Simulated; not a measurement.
# 2H-MoS2 bilayer, 2H (AA'): gap against applied field, fitted and tested on a withheld row

System: 2H-MoS2 bilayer, 2H (AA'), 4 S and 2 Mo in the cell. Cell as run: a = 3.152, b = 3.152, c = 27.195 Å, angles 90.0, 90.0, 120.0°, 6 atoms. From the study “2H-MoS2 bilayer (2H stacking) in a perpendicular field”.

Method: plane-wave DFT, PBE-D3(BJ), built-in PAW; response to a field along the normal, atoms held. Semilocal functionals give gaps that are too small, and excitons are not included. The field series itself is without spin-orbit coupling.

The smaller of the gaps on the path and on the k-mesh, counted as 0 under 0.03 eV.

Computed values, one withheld:

```csv
applied field (V/Å),gap (eV)
-0.25,1.1652
-0.03,1.2108
0,1.2113
0.03,1.2108
0.15,?
0.25,1.1652
```

**Question.** What gap should the row at applied field = 0.15 V/Å hold? Fit a suitable law to the other rows.

**Law.** A field shifts band edges to first order where they sit on different layers and to second order through mixing, so the gap is fitted as a parabola in the field. In symbols, E_g = c0 + c1 F + c2 F², with gap in eV.

**Fit.** Least squares on 5 rows gives c0 = 1.21141, c1 = 0 and c2 = -0.739343.

```csv
applied field (V/Å),computed,fit,computed − fit
-0.25,1.1652,1.16520,0.00000
-0.03,1.2108,1.21074,0.00006
0,1.2113,1.21141,-0.00011
0.03,1.2108,1.21074,0.00006
0.25,1.1652,1.16520,0.00000
```

The linear term is 0 eV per V/Å and the quadratic one -0.739 eV per (V/Å)².

**Prediction.** At applied field = 0.15 V/Å the law predicts 1.19477 eV. The computed value is 1.1983 eV, 0.00353 above the prediction (0.3 % of it). The row lies between fitted rows, so this is an interpolation. The miss is 58 times the rms residual of the fit, 0.00006.

So the prediction fails: the law follows the fitted rows but not this one.

Wall times in the study that this comes from, which may hold more runs than are used here (PBE-D3(BJ), MoS2, 6 atoms, k-mesh 18×18×1, cutoff 420 eV), all on 4 threads of Arm Neoverse V2, shared host:

| run | runs | wall time |
| --- | --- | --- |
| SCF, bands and DOS | 2 | 21 to 23 s each |
| SCF and bands | 4 | 14 to 15 s each |

[Logs are printed without paths, hosts, clocks, repeated set-up lines and the standing remarks that a program may print on its own settings, such as how far it seeks lower states.]

[Hosts, paths, dates, database ids (printed as entryN), source tags and the programs' standing remarks are cut or masked in the printed files.]

[Maps of the electrostatic potential energy from the program leave out the sawtooth potential of an applied field or a dipole correction, so their vacuum need not be flat; planar profiles and work functions include it.]
